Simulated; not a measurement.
# Te2W monolayer (2H): energy less the reference against strain, fitted and tested on a withheld row

System: Te2W monolayer (2H), 1 W and 2 Te in the cell. From the study “Te2W monolayer (2H): modes against uniaxial strain along a, the zigzag direction, with the width clamped”.

Method: DFT PBEsol, scalar-relativistic, plane waves, PAW; PAW set soft_1. Settings shared by all rows: cutoff 420 eV, 9×9×1 k-mesh. The width is clamped, so the contraction across the strain that a free sheet shows is left out. Spin-orbit coupling is left out, which can matter for the heavy elements here. The starting cell was built on a prototype and not taken from a measurement. The PAW files were made for PBE; the program adapts parts of them to the functional of the run, but their partial waves stay those of PBE, an approximation that was not tested in this session. Only the zone centre was solved, so an instability at another wavevector cannot show here.

Energies are extrapolated to zero smearing, and E0 is that at rest; the cell is clamped and the atoms are relaxed.

Computed values, one withheld:

```tsv
strain (%)	energy less the reference (meV/atom)
-3	10.68
-2	4.59
-1	1.11
0	0.00
1	1.04
2	4.05
3	8.84
4	?
5	23.14
```

**Question.** What energy less the reference should the row at strain = 4 % hold? Fit a suitable law to the other rows.

**Law.** Counted from rest, the energy starts with the square of the strain, and a cubic term holds the first anharmonic part. In symbols, E = c2 x² + c3 x³, x in %, with energy less the reference in meV/atom.

**Fit.** Least squares on 7 rows gives c2 = 1.0864 and c3 = -0.032334.

```tsv
strain (%)	computed	fit	computed − fit
-3	10.68	10.651	0.029
-2	4.59	4.604	-0.014
-1	1.11	1.119	-0.009
1	1.04	1.054	-0.014
2	4.05	4.087	-0.037
3	8.84	8.905	-0.065
5	23.14	23.118	0.022
```

The cubic term is negative, so stretching costs less than compression of the same size.

**Prediction.** At strain = 4 % the law predicts 15.313 meV/atom. The computed value is 15.25 meV/atom, 0.063 below the prediction. The row lies between fitted rows, so this is an interpolation. The miss is 1.9 times the rms residual of the fit, 0.032.

Measured cost of this study's runs, whether or not they are used above (PBEsol, Te2W, 3 atoms, k-mesh 9×9×1, cutoff 420 eV), all on 4 threads of Arm Neoverse V2, shared host:

| run | runs | wall time |
| --- | --- | --- |
| cell relaxation | 2 | 15 to 23 s each |
| DFPT phonons | 9 | 44 to 68 s each |
| relaxation of atoms | 8 | 23 to 29 s each |

[Logs are printed without paths, hosts, clocks, repeated set-up lines and the standing remarks that a program may print on its own settings, such as how far it seeks lower states.]

[Hosts, paths, dates, database ids (printed as entryN), source tags and the programs' standing remarks are cut or masked in the printed files.]
